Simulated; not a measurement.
# Na2Zr (built on the sites of a database entry of ZrAg2): phonons and vibrational spectra, part 2 of 2

Aim: the vibrations of Na2Zr (built on the sites of a database entry of ZrAg2), their spectra, and whether the structure is stable.

DFT PBEsol, scalar-relativistic, plane waves, PAW.

So far: Set-up; Bringing the structure to rest, k-mesh 14×14×14.

The structure was built from a prototype and need not be the compound's stable phase.

### Step 2. Bringing the structure to rest, k-mesh 14×14×14 (continued)

Valence density in the ab plane of the cell as run, not the conventional one, at fractional z = 1.000, with atoms of Zr and Na within 0.2 Å of it. It is the smooth field of the valence electrons, not physical close to the nuclei.

Ten steps, logarithmic in the rise over the least value, from '_' (0 e/Å³) to '@' (17 e/Å³), each cell a mean:
```
******==..____________________________________..==**
********--..____________________________________..--
--++****++--..________....________________________..
__::==++++==::________..::::..______________________
____..--====--..________::++++--____________________
______..::----::..______..==####++..________________
__________..::......______..**@@@@**..______________
____________........________::##@@@@##..____________
________________......________::##@@@@**..__________
____________________..__________::**@@%%++..________
______......______________________..++####--________
______..----::________________________--++==::______
________::++**==..______________________..::::______
__________==%%%%**::________________________..______
__________..**@@@@##::________......________________
____________..**@@@@##::________........____________
______________..**@@@@##::________........__________
________________..++%%%%++..______....::::....______
____________________==****--________..::------..____
______________________::----..________..--++++==::__
..________________________....__________::==****++--
--..____________________________________..--++******
**==..____________________________________..--******
****==..____________________________________..==****
```
Columns run along a (9.4 Å), rows up along b (9.4 Å). Atoms in or near the plane, at fractional coordinates: Zr at (0.00, 0.00), Na at (0.66, 0.66), Na at (0.34, 0.34).

ELF in the ab plane of the cell as run, not the conventional one, at fractional z = 1.000, with atoms of Zr and Na within 0.2 Å of it. It is the smooth field of the valence electrons, not physical close to the nuclei.

Ten even steps from '0' (0.03) to '9' (0.78), each cell a mean:
```
34961243100025653224541169
96795124200001466544554115
49999413310010026665555420
03899721330044101566655542
31257741242037740146665555
53112432135206775104666555
34421111125511655610466543
11234221124661263462046642
00002443234576126347104652
10000145544567612656610464
30012004666667762157750146
52015620367766776204773015
65104775126776667630143002
46410676611677655564100000
15640165462167654345420000
13664016436216653222343100
23566401644621553211123432
44456640166661154212221244
55556664105775024312564113
25555666510266202421589721
02455556652002200331389994
51145555566300000142149989
96114543345651000034215954
29611453112465310024421693
```
Columns run along a (9.4 Å), rows up along b (9.4 Å). Atoms in or near the plane, at fractional coordinates: Zr at (0.00, 0.00), Na at (0.66, 0.66), Na at (0.34, 0.34).

In this step the volume went from 22.77 to 26.88 Å³/atom.

### Step 3. Bringing the structure to rest, k-mesh 16×16×16

The relaxation is repeated from its end, on the mesh and smearing that suit the cell and gap now reached.

Contents of input.yaml:

```yaml
crystal:
  lattice:
    - [-1.4812035016, 1.4812035016, 9.1873495671]
    - [1.4812035016, -1.4812035016, 9.1873495671]
    - [1.4812035016, 1.4812035016, -9.1873495671]
  atoms:
    - { symbol: Zr, position: [0.0, 0.0, 0.0] }
    - { symbol: Na, position: [0.6584702364, 0.6584702364, 0.0] }
    - { symbol: Na, position: [0.3415297636, 0.3415297636, 0.0] }
kpoints:
  mp_grid: { grid: [16, 16, 16] }
hamiltonian:
  xc: pbesol
scf:
  occupations: { method: gaussian, width: 0.1 }
output:
  forces: true
  stress: true
  eigenvalues: true
  write_density: true
  write_potential: true
  elf: true
  volumetric_format: npy
relax:
  adjacent_minimum: "off"
  f_tol: 0.005
  max_steps: 80
  cell: { stress_tol: 0.05 }
```

Started as:

```sh
dft run input.yaml --threads 8 --pin off --max-ram 14336MiB --backend cpu --events-out ev --progress --plain --runs-dir out
```

Numbers of over 12 decimals in the logs are rounded to 6 here.

Output:

```text
[...]
--- Relaxed structure (2 steps of the walk, 2 accepted, 1 SCFs on fresh bases) ---
[...]
cell:  # Å, volume = 80.6533 Å³
    - [-1.481874, 1.481874, 9.182044]
    - [1.481874, -1.481874, 9.182044]
    - [1.481874, 1.481874, -9.182044]
  atoms:
    - { symbol: Zr, position: [0, 0, 0] }
    - { symbol: Na, position: [0.658271, 0.658271, 0] }
    - { symbol: Na, position: [0.341729, 0.341729, 0] }
[key lines of the parts left out:]
SCF converged after 5 iterations
Free energy (F): -7078.970539 eV
Fermi energy:    5.947449 eV
P = ⅓ Tr σ = 0.0085 GPa (0.085 kbar)
```

The job ended after 11 s (8 threads of Arm Neoverse V2, shared host; peak memory 0.79 GiB).

Little changed from the start: no atom moved by 0.005 Å and no cell edge by 0.1 %.

Numbers from this step:

```yaml
pressure: 0.008542 GPa
```

In this step the volume went from 26.88 to 26.88 Å³/atom.

### Step 4. Relaxing to small forces for the phonons

Phonons need a cell at rest on their own settings, so the relaxation is repeated with tight tolerances on forces and stress on the k mesh and occupations of the first response run.

Contents of input.yaml:

```yaml
crystal:
  lattice:
    - [-1.4818741085, 1.4818741085, 9.1820439364]
    - [1.4818741085, -1.4818741085, 9.1820439364]
    - [1.4818741085, 1.4818741085, -9.1820439364]
  atoms:
    - { symbol: Zr, position: [0.0, 0.0, 0.0] }
    - { symbol: Na, position: [0.6582713258, 0.6582713258, 0.0] }
    - { symbol: Na, position: [0.3417286742, 0.3417286742, 0.0] }
kpoints:
  mp_grid: { grid: [16, 16, 16] }
hamiltonian:
  xc: pbesol
scf:
  occupations: { method: methfessel_paxton, width: 0.15 }
output:
  forces: true
  stress: true
  eigenvalues: true
relax:
  adjacent_minimum: "off"
  f_tol: 0.001
  max_steps: 60
  cell: { stress_tol: 0.01 }
```

Output:

```text
[...]
Crystal: 3 atoms, lattice volume = 80.653 Å³
Basis set: ecut = 420 eV, 1531 PW (Γ), FFT grids on a1+a3, a2+a3, a3, exchange–correlation on 40×40×128 points (8 copies of the dense FFT grid, shifted against one another)
Bands: 19, of which v1, the nominal top of the filled ones, is band 15 counted from 1 (14 counted from 0)
Symmetry: 16 space group operations
[...]
--- Relaxed structure (3 steps of the walk, 2 accepted, 1 SCFs on fresh bases) ---
[...]
cell:  # Å, volume = 80.6171 Å³
    - [-1.481738, 1.481738, 9.179618]
    - [1.481738, -1.481738, 9.179618]
    - [1.481738, 1.481738, -9.179618]
  atoms:
    - { symbol: Zr, position: [0, 0, 0] }
    - { symbol: Na, position: [0.658405, 0.658405, 0] }
    - { symbol: Na, position: [0.341595, 0.341595, 0] }
[key lines of the parts left out:]
SCF converged after 4 iterations
Free energy (F): -7078.962448 eV
Fermi energy:    5.949565 eV
P = ⅓ Tr σ = -0.0017 GPa (-0.017 kbar)
```

Wall time 12 s (8 threads); peak memory 0.77 GiB.

Little changed from the start: no atom moved by 0.005 Å and no cell edge by 0.1 %.

Numbers from this step:

```yaml
pressure: -0.001665 GPa
volume_per_atom: 26.87 Å³
```

The largest force component left is 0.068 meV/Å and the pressure is -0.002 GPa, within the tolerances set. The cell now holds 26.87 Å³/atom.

### Step 5. Modes at Γ

The zone centre is the only wavevector solved here; it holds the modes that light can see, as far as symmetry allows. No field response is asked, since the mesh shows no gap.

input.yaml, the sections that differ from step 4:

```yaml
crystal:
  lattice:
    - [-1.4817379633, 1.4817379633, 9.1796179555]
    - [1.4817379633, -1.4817379633, 9.1796179555]
    - [1.4817379633, 1.4817379633, -9.1796179555]
  atoms:
    - { symbol: Zr, position: [0.0, 0.0, 0.0] }
    - { symbol: Na, position: [0.6584049466, 0.6584049466, 0.0] }
    - { symbol: Na, position: [0.3415950534, 0.3415950534, 0.0] }
output:
  eigenvalues: true
phonons:
  method: dfpt
# kpoints, hamiltonian, scf: as in step 4
# relax: removed
```

Output:

```text
zone centre: on kpoints.mp_grid the ground state, and the responses unless they are solved on pairs of k-points, stand on 621 of the mesh's 4096 k-points, reduced under 4 symmetry operations, with k and −k counted as one. Each operation leaves every solved displacement unchanged or reverses it
[...]
Crystal: 3 atoms, lattice volume = 80.617 Å³
Basis set: ecut = 420 eV, 1531 PW (Γ), exchange–correlation on 128×128×128 points (8 copies of the dense FFT grid, shifted against one another)
Bands: 19, of which v1, the nominal top of the filled ones, is band 15 counted from 1 (14 counted from 0)
Symmetry: 16 space group operations
k-points: 621 of 4096 (irreducible under 4 space group operations, time reversal used)
[...]
SCF iter   1: F=—  HF=-7078.976895 eV  |F-HF|=—  |Δ(HF+E_count)|=         —  Δρ=4.94e-3  dr2=1.67e-1  ethr=1.77e-3  ⟨swp⟩=4.6  Hψ=45913  notcnv=0
[...]
SCF iter  11: F=-7078.962448 eV  HF=-7078.962448 eV  |F-HF|=0.00e0  |Δ(HF+E_count)|=  9.09e-13  S|Δr|=    0.00e0  Δρ=3.49e-8  dr2=1.75e-12  ethr=1.00e-12  ⟨swp⟩=5.0  Hψ=45190  notcnv=0
[...]
SCF 1 converged in 11 iterations: F = -7078.962448 eV  dr2 = 1.75e-12
[...]
DFPT response loops at Γ: preconditioner auto → Kerker (q_TF=auto, 2.314 Å⁻¹) (partly filled bands, converged f_vac=0.000); β = 1.00, the filter's whole step (`scf.mixing.beta` (0.50) is not read by the response loops under this deck's `scf.mixing.preconditioner`; to damp them name `kerker` or `kerker_dos`, under which they read `scf.mixing.beta`, and type it under 1.00, their step now; both keys bind the ground state too); Broyden in place of MSR1
SCF converged after 11 iterations
[...]
Free energy (F): -7078.962448 eV
[...]
Internal energy: -7078.960650 eV  (E = F + TS)
E sigma→0 (E₀):  -7078.961998 eV
Entropy (-TS):   -0.001798 eV (-0.599 meV/atom)
Fermi energy:    5.949565 eV
[...]
--- Band table (eV; the first three rows and the last of 621) ---
  k-point 0: bands = [... 11 lower, -18.4614, 1.5020, 3.2910, 3.8507, 4.6395, 5.5086, 9.0549, 9.4277]
  k-point 1: bands = [... 11 lower, -18.4608, 1.6781, 3.4563, 3.9391, 4.7993, 5.6152, 8.5670, 9.2272]
  k-point 2: bands = [... 11 lower, -18.4573, 2.1804, 3.9419, 4.1858, 5.2694, 5.9275, 8.1266, 8.7082]
  k-point 620: bands = [... 11 lower, -18.4615, 1.6606, 2.6484, 4.3712, 4.6394, 5.8396, 8.1728, 9.4278]
--- Phonons (Γ-DFPT): 4 representative perturbations + reference, on 621 of 4096 k-points (Σ response iterations 12) ---
  k mesh reduced under 4 symmetry operations, with k and −k counted as one. Each operation leaves every solved displacement unchanged or reverses it
  ASR residual: 1.189e-5 → 0.000e0 eV/Å²; symmetrization residual: 1.876e-6 eV/Å²
  ASR residual per site (eV/Å²): 1.19e-5 5.36e-6 5.36e-6
  Γ frequencies (cm⁻¹): 0.00 0.00 0.00 65.69 65.69 71.51 71.51 137.73 144.65
  non-analytic LO–TO correction: not included (Born effective charges unavailable; polar crystals: no LO–TO splitting at Γ)
```

Run time: 2.9 min. Hardware: 8 threads; peak memory 3.2 GiB.

The column dr2 measures how far the density is from self-consistency, as an energy; F and HF (Harris–Foulkes) agree once it is small.

This step gave:

| Property | Result |
| --- | --- |
| sum-rule residual before enforcement | 1.19e-5 eV/Å² |
| point group | 4/mmm |
| highest optical mode at the zone centre (no LO-TO term) | 144.7 cm⁻¹ |
| lowest optical zone-centre mode | 65.69 cm⁻¹ |

Patterns of degenerate modes are one choice out of their space. Modes at Γ, with each element's share of the kinetic energy:

```
mode  frequency (cm⁻¹)  symmetry  Zr %  Na %
   1               0.0  acoustic    66    34
   2               0.0  acoustic    66    34
   3               0.0  acoustic    66    34
   4              65.7        Eg     0   100
   5              65.7        Eg     0   100
   6              71.5        Eu    34    66
   7              71.5        Eu    34    66
   8             137.7       A1g     0   100
   9             144.7       A2u    34    66
```

Displacements in mode 4 (65.7 cm⁻¹), the largest set to 1:
```
Zr1  0.00  0.00  0.00
Na2  1.00 -0.20  0.00
Na3 -1.00  0.20  0.00
```

Displacements in mode 9 (144.7 cm⁻¹), the largest set to 1:
```
Zr1  0.00  0.00  0.50
Na2  0.00  0.00 -1.00
Na3  0.00  0.00 -1.00
```

Before it was imposed, the acoustic sum rule was missed by 1.2e-5 eV/Å². Small misses are needed for a sound result but don't prove that mesh and cutoff are converged. The lowest optical mode is real, 65.7 cm⁻¹.

### Step 6. Another isotope

An isotope changes the mass and not the force constants, so no new electronic calculation is needed; the shifts show which modes move this element.

The same force constants with the mass of Zr changed from 91.222 to 95.908 u (phonopy, no LO-TO term). Both lists are sorted by frequency; levels can cross, so a row need not hold one and the same mode. Modes under 3 cm⁻¹ are left out. Isotope shifts, by row:

```
    q  rank  natural mass (cm⁻¹)  changed mass (cm⁻¹)
0 0 0     4                65.69                65.69
0 0 0     5                65.69                65.69
0 0 0     6                71.51                70.92
0 0 0     7                71.51                70.92
0 0 0     8                137.7                137.7
0 0 0     9                144.7                143.5
```

A mode of this element alone would shift by -2.47 %. The highest zone-centre frequency without the field goes from 144.7 to 143.5 cm⁻¹ (-0.8 %). The product of the frequency ratios over all optical modes at Γ is 0.975; the product rule, (m/m′)^(3k/2) (M′/M)^(3/2) with k = 1 such atoms and M the mass of the cell, gives 0.976.

### Step 7. Summary of results

- space group after relaxation (within 0.01 Å): I4/mmm
- volume per atom: 26.9 Å³
- electronic character: no gap on this mesh
- highest optical mode at the zone centre (no LO-TO term): 145 cm⁻¹
- lowest optical zone-centre mode: 65.7 cm⁻¹
- imaginary modes at Γ (the only wavevector solved): none

The structure is stable against zone-centre distortions, since no mode there is imaginary; other wavevectors were not solved, so zone-boundary instabilities are untested. The optical modes at Γ span 66 to 145 cm⁻¹. No dispersion was computed. The highest mode in this list at Γ, 144.7 cm⁻¹, has its largest share on Na (66 % of the kinetic energy). With no gap, or one that is small against the smearing, the frequencies hang on the k mesh and the smearing, most of all near Kohn anomalies. The starting cell was built on a prototype and not taken from a measurement, so the phase need not exist. These are harmonic frequencies at zero temperature: anharmonic shifts, linewidths and thermal expansion are left out.

[Logs are printed without paths, hosts, clocks, repeated set-up lines and the standing remarks that a program may print on its own settings, such as how far it seeks lower states.]

[Hosts, paths, dates, database ids (printed as entryN), source tags and the programs' standing remarks are cut or masked in the printed files.]
